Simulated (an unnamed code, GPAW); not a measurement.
# Cutoff, mesh and smearing for a 8-layer slab of Ca(100)

Aim: the settings at which the work function of a 8-layer slab of Ca(100) stops moving.

Calculated with GPAW 26.7.0 and the unnamed code; unnamed-code plane waves; slab in vacuum with a dipole correction, relaxation, in the first sound run; inputs show where later runs differ.

Most raw output is cut from this account.

**1. Set-up**

The cell holds 8 atoms: 8 Ca. Its edges and angles: a = 3.946 Å, b = 3.946 Å, c = 33.530 Å, α = 90.0°, β = 90.0°, γ = 90.0°. Vacuum lies along c.

**2. Relaxation**

Forces are removed first; all later runs use this geometry. The lowest 4 atoms are held at bulk positions and keep their forces.

input.yaml

```yaml
crystal:
  lattice:
    - [3.945655839, 0.0, 0.0]
    - [0.0, 3.945655839, 0.0]
    - [0.0, 0.0, 33.53]
  atoms:
    - { symbol: Ca, position: [0.5, 0.5, 0.2087682672] }
    - { symbol: Ca, position: [0.0, 0.0, 0.2919773337] }
    - { symbol: Ca, position: [0.5, 0.5, 0.3751864002] }
    - { symbol: Ca, position: [0.0, 0.0, 0.4583954667] }
    - { symbol: Ca, position: [0.5, 0.5, 0.5416045333] }
    - { symbol: Ca, position: [0.0, 0.0, 0.6248135998] }
    - { symbol: Ca, position: [0.5, 0.5, 0.7080226663] }
    - { symbol: Ca, position: [0.0, 0.0, 0.7912317328] }
kpoints:
  mp_grid: { grid: [8, 8, 1] }
hamiltonian:
  xc: pbe
scf:
  occupations: { method: fermi_dirac, width: 0.1 }
efield:
  axis: 3
  dipole_correction: true
  ramp_width: 0.05
relax:
  f_tol: 0.02
  max_steps: 60
  constraints: [{ sites: [0, 1, 2, 3] }]
output:
  write_potential: true
  write_density: true
  volumetric_format: npy
```

Launch:

```sh
> dft run input.yaml --threads 4 --pin off --max-ram 8192MiB --backend cpu --events-out ev --progress --plain --runs-dir out
```

Elapsed: 19 s, on 4 threads of Intel Xeon 6975P-C (Granite Rapids), shared host; peak memory 1.1 GiB; 72 s of CPU time.

Step by step:

| step | energy less that of the first step (eV) | largest force component (eV/Å) |
| --- | --- | --- |
| 1 | 0.0000 | 0.1282 |
| 2 | -0.0086 | 0.0767 |
| 3 | -0.0141 | 0.0099 |
| 4 | -0.0142 | 0.0066 |

Forces are held to the 8 operations that the run works with; a distortion that breaks them can't arise in this run.

The atoms that moved most (Å):

| atom | dx | dy | dz | length |
| --- | --- | --- | --- | --- |
| Ca8 | 0.000 | 0.000 | -0.343 | 0.343 |
| Ca7 | 0.000 | 0.000 | -0.209 | 0.209 |
| Ca6 | 0.000 | 0.000 | -0.130 | 0.130 |
| Ca5 | 0.000 | 0.000 | -0.066 | 0.066 |

The relaxed structure:

```cif
data_structure
_symmetry_space_group_name_H-M 'P 1'
_symmetry_Int_Tables_number 1
_cell_length_a 3.9457
_cell_length_b 3.9457
_cell_length_c 33.5300
_cell_angle_alpha 90.000
_cell_angle_beta 90.000
_cell_angle_gamma 90.000
_cell_volume 522.00
loop_
_atom_site_label
_atom_site_type_symbol
_atom_site_fract_x
_atom_site_fract_y
_atom_site_fract_z
_atom_site_occupancy
Ca1 Ca 0.50000 0.50000 0.20877 1
Ca2 Ca 0.00000 0.00000 0.29198 1
Ca3 Ca 0.50000 0.50000 0.37519 1
Ca4 Ca 0.00000 0.00000 0.45840 1
Ca5 Ca 0.50000 0.50000 0.53963 1
Ca6 Ca 0.00000 0.00000 0.62095 1
Ca7 Ca 0.50000 0.50000 0.70179 1
Ca8 Ca 0.00000 0.00000 0.78099 1
```

This step gave:

| Item | Value |
| --- | --- |
| free energy | -14534.1500 eV |
| smearing term TS | 0.3251 eV |
| symmetry operations | 8 |
| upper work function | 2.770 eV |
| lower work function | 2.784 eV |
| dipole along the normal | 0.001268 e·Å |
| dipole field | 4.40e-4 V/Å |
| vacuum level above | 5.074 eV |
| vacuum level below | 5.089 eV |

The electrostatic potential energy of an electron (with the applied field's), less the Fermi level, planar mean oscillates, so the rows of the table below give means over windows of 2.76 Å about each position, cut where the curve ends. Its maxima inside the range that stand out by 2 % of the span (Å: eV): 8.3: 0.797, 11.2: 0.751, 14.0: 0.740, 16.7: 0.574, 19.5: 0.556, 22.2: 0.532, 24.9: 0.443. Its minima: 7.0: -7.89, 9.8: -7.51, 12.5: -7.51, 15.3: -7.55, 18.0: -7.47, 20.9: -7.51, 23.5: -7.47, 26.2: -7.83.

Table of electrostatic potential energy of an electron (with the applied field's), less the Fermi level, planar mean by z; means over each step:

| z (Å) | electrostatic potential energy of an electron (with the applied field's), less the Fermi level, planar mean (eV) |
| --- | --- |
| 1.38 | 2.78 |
| 4.14 | 2.48 |
| 6.90 | -3.03 |
| 9.66 | -2.80 |
| 12.42 | -2.83 |
| 15.18 | -2.84 |
| 17.94 | -2.87 |
| 20.70 | -2.87 |
| 23.46 | -2.85 |
| 26.22 | -3.06 |
| 28.98 | 2.43 |
| 31.74 | 2.77 |

The valence density, planar mean oscillates, so the rows of the table below give means over windows of 2.68 Å about each position, cut where the curve ends. Its maxima inside the range that stand out by 2 % of the span (Å: e/Å³): 7.0: 0.551, 9.8: 0.548, 12.5: 0.546, 15.3: 0.551, 18.0: 0.547, 20.9: 0.550, 23.5: 0.553, 26.2: 0.550. Its minima: 8.3: 0.0557, 11.2: 0.0536, 14.0: 0.0536, 16.7: 0.0561, 19.5: 0.0559, 22.2: 0.0559, 24.9: 0.0605.

Table of valence density, planar mean by z; means over each step:

| z (Å) | valence density, planar mean (e/Å³) |
| --- | --- |
| 1.34 | 3.1e-5 |
| 4.02 | 0.00386 |
| 6.70 | 0.228 |
| 9.38 | 0.237 |
| 12.06 | 0.236 |
| 14.74 | 0.235 |
| 17.42 | 0.237 |
| 20.10 | 0.236 |
| 22.78 | 0.237 |
| 25.46 | 0.241 |
| 28.14 | 0.0262 |
| 30.82 | 2.2e-4 |

The relaxation lowered the energy of the cell by 0.0142 eV.

**3. Plane waves, PBE**

The work function is the vacuum plateau of the electrostatic potential less the Fermi level; a dipole layer lets the two faces have plateaus of their own.

This step: GPAW, PAW setups; slab in vacuum (GPAW 26.7.0).

run.py

```python
import json
import numpy as np
from ase import Atoms
from gpaw import GPAW, PW

slab = Atoms(
    ['Ca', 'Ca', 'Ca', 'Ca', 'Ca', 'Ca', 'Ca', 'Ca'],
    positions=[
        [1.97283, 1.97283, 7.00000],
        [0.00000, 0.00000, 9.79000],
        [1.97283, 1.97283, 12.58000],
        [0.00000, 0.00000, 15.37000],
        [1.97283, 1.97283, 18.09386],
        [-0.00000, 0.00000, 20.82038],
        [1.97283, 1.97283, 23.53107],
        [-0.00000, 0.00000, 26.18670]],
    cell=[[3.94566, 0.0, 0.0], [0.0, 3.94566, 0.0], [0.0, 0.0, 33.53]],
    pbc=[True, True, False])

slab.calc = GPAW(mode=PW(400), xc='PBE', kpts={'size': (8, 8, 1), 'gamma': True},
                 occupations={'name': 'fermi-dirac', 'width': 0.1}, nbands='140%',
                 convergence={'density': 1e-05}, maxiter=200,
                 poissonsolver={'dipolelayer': 'xy'},
                 symmetry={'tolerance': 1e-3}, txt='slab.txt')
result = {}
energy = slab.get_potential_energy()
fermi = slab.calc.get_fermi_level()
v = slab.calc.get_electrostatic_potential().mean((0, 1)) - fermi
n = slab.calc.get_pseudo_density().mean((0, 1))
L = slab.cell[2, 2]
z = np.arange(len(v)) * L / len(v)
low, high = slab.positions[:, 2].min(), slab.positions[:, 2].max()
below, above = np.interp([low - 4.8, high + 4.8], z, v)
slopes = [np.interp(x, z, np.gradient(v, z)) for x in (low - 4.8, high + 4.8)]
eps = np.array([[slab.calc.get_eigenvalues(k, s) for k in range(len(slab.calc.get_ibz_k_points()))]
                for s in range(slab.calc.get_number_of_spins())]) - fermi
top, bottom = eps[eps < 0].max(), eps[eps > 0].min()
dipole = slab.get_dipole_moment()[2]
print(f'energy {energy:.4f} eV, Fermi level {fermi:.4f} eV, dipole {dipole:.5f} e A')
print(f'potential 4.8 A off the faces, from the Fermi level: lower {below:.4f} eV, upper {above:.4f} eV')
print(f'slope of the potential there: lower {slopes[0]:.5f}, upper {slopes[1]:.5f} eV/A')
print(f'nearest levels on the mesh: {top:.4f} and {bottom:.4f} eV')
print('magnetic moment', round(slab.get_magnetic_moment(), 3))
result.update(energy=energy, fermi=fermi, dipole=dipole, below=below, above=above, slopes=slopes, edges=[top, bottom],
              z=z.tolist(), v=v.tolist(), n=n.tolist(), positions=slab.positions.tolist(),
              forces=slab.get_forces(apply_constraint=False).tolist(), moments=slab.get_magnetic_moments().tolist())
json.dump(result, open('result.json', 'w'))
```

Launch:

```sh
> OMP_NUM_THREADS=1 OPENBLAS_NUM_THREADS=1 python run.py
```

Numbers from this step:

```
dipole along the normal                    : 0.001376 e·Å
levels nearest the Fermi level on the mesh : -0.009695, 0.009395 eV from the Fermi level
upper work function                        : 2.771 eV
lower work function                        : 2.787 eV
```

The electrostatic potential energy of an electron (without an applied field's), less the Fermi level, planar mean oscillates, so the rows of the table below give means over windows of 2.72 Å about each position, cut where the curve ends. Its maxima inside the range that stand out by 2 % of the span (Å: eV): 8.4: 0.807, 11.2: 0.743, 13.9: 0.731, 16.8: 0.574, 19.5: 0.565, 22.2: 0.523, 24.8: 0.444. Its minima: 7.0: -9.92, 9.7: -9.52, 12.7: -9.30, 15.4: -9.57, 18.1: -9.55, 20.7: -9.40, 23.6: -9.45, 26.2: -9.90.

The electrostatic potential energy of an electron (without an applied field's), less the Fermi level, planar mean by z; means over each step:

z (Å), electrostatic potential energy of an electron (without an applied field's), less the Fermi level, planar mean (eV) and a bar from the least value:
```
     1.36       2.79 ##############################
     4.08       2.52 #############################
     6.80      -3.44 
     9.52      -3.22 ##
    12.24      -3.24 #
    14.96      -3.25 #
    17.68      -3.30 #
    20.40      -3.29 #
    23.12      -3.29 #
    25.84      -3.54 
    28.56       2.10 ###########################
    31.28       2.77 ##############################
```

The pseudo valence density, planar mean oscillates, so the rows of the table below give means over windows of 2.72 Å about each position, cut where the curve ends. Its maxima inside the range that stand out by 2 % of the span (Å: e/Å³): 6.9: 0.594, 9.8: 0.603, 12.6: 0.613, 15.3: 0.600, 18.0: 0.601, 20.7: 0.600, 23.5: 0.605, 26.2: 0.614. Its minima: 8.4: 0.0555, 11.1: 0.0539, 14.0: 0.0538, 16.8: 0.0560, 19.5: 0.0556, 22.2: 0.0559, 24.9: 0.0611.

Table of pseudo valence density, planar mean by z; means over each step:

| z (Å) | pseudo valence density, planar mean (e/Å³) |
| --- | --- |
| 1.36 | 3.3e-5 |
| 4.08 | 0.00432 |
| 6.80 | 0.227 |
| 9.52 | 0.235 |
| 12.24 | 0.234 |
| 14.96 | 0.235 |
| 17.68 | 0.236 |
| 20.40 | 0.236 |
| 23.12 | 0.237 |
| 25.84 | 0.235 |
| 28.56 | 0.0103 |
| 31.28 | 9.5e-5 |

Force by atom:

| atom | x (eV/Å) | y (eV/Å) | z (eV/Å) | size |
| --- | --- | --- | --- | --- |
| Ca1 | 0.000 | 0.000 | 0.121 | 0.121 |
| Ca2 | 0.000 | 0.000 | -0.074 | 0.074 |
| Ca3 | 0.000 | 0.000 | -0.002 | 0.002 |
| Ca4 | 0.000 | 0.000 | -0.053 | 0.053 |
| Ca5 | 0.000 | 0.000 | 0.004 | 0.004 |
| Ca6 | 0.000 | 0.000 | -0.007 | 0.007 |
| Ca7 | 0.000 | 0.000 | 0.004 | 0.004 |
| Ca8 | 0.000 | 0.000 | 0.007 | 0.007 |

The potential is flat to 0.006 eV/Å where it is read, so the vacuum is wide enough. The geometry is the other program's minimum; here the largest force on a free atom is 0.0071 eV/Å.

**4. Cutoff 200**

The cutoff limits how sharply the smooth valence waves can vary, which tells mostly near the atoms.

run.py, as its differences from that of step 3:

```diff
@@ -19,3 +19,3 @@
 
-slab.calc = GPAW(mode=PW(400), xc='PBE', kpts={'size': (8, 8, 1), 'gamma': True},
+slab.calc = GPAW(mode=PW(200), xc='PBE', kpts={'size': (8, 8, 1), 'gamma': True},
                  occupations={'name': 'fermi-dirac', 'width': 0.1}, nbands='140%',
```

The run finished. A setting was moved off its sound value on purpose, so it serves as a test and not as the result.

The fault put into the input: a cutoff under that of the base run: the energy of the cell lies 5.0 eV from the base value (ecut = 200).

Side by side:

| quantity | this run | sound run | difference |
| --- | --- | --- | --- |
| upper work function (eV) | 2.7980 | 2.7711 | 0.0269 |
| lower work function (eV) | 2.8111 | 2.7873 | 0.0238 |

**5. Cutoff 300**

run.py, as its differences from that of step 4:

```diff
@@ -19,3 +19,3 @@
 
-slab.calc = GPAW(mode=PW(200), xc='PBE', kpts={'size': (8, 8, 1), 'gamma': True},
+slab.calc = GPAW(mode=PW(300), xc='PBE', kpts={'size': (8, 8, 1), 'gamma': True},
                  occupations={'name': 'fermi-dirac', 'width': 0.1}, nbands='140%',
```

The run finished. A setting was moved off its sound value on purpose, so it serves as a test and not as the result.

The fault put into the input: a cutoff under that of the base run: the energy of the cell lies 1.5 eV from the base value (ecut = 300).

The two runs compared:

| quantity | this run | sound run | difference |
| --- | --- | --- | --- |
| upper work function (eV) | 2.7738 | 2.7711 | 0.00269 |
| lower work function (eV) | 2.7896 | 2.7873 | 0.00228 |

**6. Cutoff 700: ecut = 700**

run.py, as its differences from that of step 5:

```diff
@@ -19,3 +19,3 @@
 
-slab.calc = GPAW(mode=PW(300), xc='PBE', kpts={'size': (8, 8, 1), 'gamma': True},
+slab.calc = GPAW(mode=PW(700), xc='PBE', kpts={'size': (8, 8, 1), 'gamma': True},
                  occupations={'name': 'fermi-dirac', 'width': 0.1}, nbands='140%',
```

Numbers from this step:

```
dipole along the normal                    : 0.001383 e·Å
levels nearest the Fermi level on the mesh : -0.009819, 0.009641 eV from the Fermi level
upper work function                        : 2.772 eV
lower work function                        : 2.788 eV
```

The electrostatic potential energy of an electron (without an applied field's), less the Fermi level, planar mean oscillates, so the rows of the table below give means over windows of 2.75 Å about each position, cut where the curve ends. Its maxima inside the range that stand out by 2 % of the span (Å: eV): 8.4: 0.805, 11.2: 0.745, 14.0: 0.737, 16.8: 0.573, 19.5: 0.567, 22.1: 0.508, 24.8: 0.442. Its minima: 7.0: -9.91, 9.8: -9.57, 12.6: -9.59, 15.4: -9.56, 18.1: -9.56, 20.8: -9.58, 23.5: -9.40, 26.2: -9.90.

The electrostatic potential energy of an electron (without an applied field's), less the Fermi level, planar mean by z; means over each step:

| z (Å) | electrostatic potential energy of an electron (without an applied field's), less the Fermi level, planar mean (eV) |
| --- | --- |
| 1.38 | 2.79 |
| 4.12 | 2.49 |
| 6.88 | -3.41 |
| 9.62 | -3.18 |
| 12.38 | -3.22 |
| 15.12 | -3.23 |
| 17.88 | -3.26 |
| 20.62 | -3.26 |
| 23.38 | -3.24 |
| 26.12 | -3.47 |
| 28.88 | 2.37 |
| 31.62 | 2.77 |

The pseudo valence density, planar mean oscillates, so the rows of the table below give means over windows of 2.71 Å about each position, cut where the curve ends. Its maxima inside the range that stand out by 2 % of the span (Å: e/Å³): 7.0: 0.611, 9.7: 0.606, 12.6: 0.610, 15.3: 0.609, 18.0: 0.607, 20.8: 0.604, 23.5: 0.605, 26.2: 0.614. Its minima: 8.5: 0.0556, 11.2: 0.0535, 14.1: 0.0538, 16.8: 0.0560, 19.5: 0.0555, 22.2: 0.0558, 24.9: 0.0606.

The pseudo valence density, planar mean by z; means over each step:

z (Å), pseudo valence density, planar mean (e/Å³) and a bar:
```
     1.35      0.000 
     4.06      0.004 #
     6.77      0.227 #############################
     9.48      0.236 ##############################
    12.19      0.235 ##############################
    14.90      0.235 ##############################
    17.61      0.237 ##############################
    20.32      0.237 ##############################
    23.03      0.237 ##############################
    25.74      0.237 ##############################
    28.45      0.012 ##
    31.16      0.000
```

Force by atom:

| atom | x (eV/Å) | y (eV/Å) | z (eV/Å) | size |
| --- | --- | --- | --- | --- |
| Ca1 | 0.000 | 0.000 | 0.120 | 0.120 |
| Ca2 | 0.000 | 0.000 | -0.074 | 0.074 |
| Ca3 | 0.000 | 0.000 | -0.002 | 0.002 |
| Ca4 | 0.000 | 0.000 | -0.053 | 0.053 |
| Ca5 | 0.000 | 0.000 | 0.004 | 0.004 |
| Ca6 | 0.000 | 0.000 | -0.007 | 0.007 |
| Ca7 | 0.000 | 0.000 | 0.004 | 0.004 |
| Ca8 | 0.000 | 0.000 | 0.008 | 0.008 |

The upper face's work function is 2.772 eV, against 2.771 eV in the first plane-wave PBE run at this geometry.

**7. K mesh 3×3**

The mesh in the plane samples the bands: a metal's Fermi level needs it dense, and band edges must lie on it.

run.py, as its differences from that of step 6:

```diff
@@ -19,3 +19,3 @@
 
-slab.calc = GPAW(mode=PW(700), xc='PBE', kpts={'size': (8, 8, 1), 'gamma': True},
+slab.calc = GPAW(mode=PW(400), xc='PBE', kpts={'size': (3, 3, 1), 'gamma': True},
                  occupations={'name': 'fermi-dirac', 'width': 0.1}, nbands='140%',
```

The run finished with changed settings (kpts = [3, 3]); it serves as a test.

Side by side:

| quantity | this run | sound run | difference |
| --- | --- | --- | --- |
| upper work function (eV) | 2.7595 | 2.7711 | -0.0116 |
| lower work function (eV) | 2.7805 | 2.7873 | -0.00680 |

**8. K mesh 5×5**

run.py, as its differences from that of step 7:

```diff
@@ -19,3 +19,3 @@
 
-slab.calc = GPAW(mode=PW(400), xc='PBE', kpts={'size': (3, 3, 1), 'gamma': True},
+slab.calc = GPAW(mode=PW(400), xc='PBE', kpts={'size': (5, 5, 1), 'gamma': True},
                  occupations={'name': 'fermi-dirac', 'width': 0.1}, nbands='140%',
```

The run finished with changed settings (kpts = [5, 5]); it serves as a test.

The two runs compared:

| quantity | this run | sound run | difference |
| --- | --- | --- | --- |
| upper work function (eV) | 2.7791 | 2.7711 | 0.00801 |
| lower work function (eV) | 2.7948 | 2.7873 | 0.00749 |

**9. K mesh 12×12: kpts = [12, 12]**

run.py, as its differences from that of step 8:

```diff
@@ -19,3 +19,3 @@
 
-slab.calc = GPAW(mode=PW(400), xc='PBE', kpts={'size': (5, 5, 1), 'gamma': True},
+slab.calc = GPAW(mode=PW(400), xc='PBE', kpts={'size': (12, 12, 1), 'gamma': True},
                  occupations={'name': 'fermi-dirac', 'width': 0.1}, nbands='140%',
```

Numbers from this step:

| Property | Result |
| --- | --- |
| dipole along the normal | 0.001441 e·Å |
| levels nearest the Fermi level on the mesh | -0.002544, 0.01826 eV from the Fermi level |
| upper work function | 2.769 eV |
| lower work function | 2.786 eV |

The upper face's work function is 2.769 eV, against 2.771 eV in the first plane-wave PBE run at this geometry.

[end of part 1 of 2]

[Logs are printed without paths, hosts, clocks, repeated set-up lines and the standing remarks that a program may print on its own settings, such as how far it seeks lower states.]

[Hosts, paths, dates, database ids (printed as entryN), source tags and the programs' standing remarks are cut or masked in the printed files.]
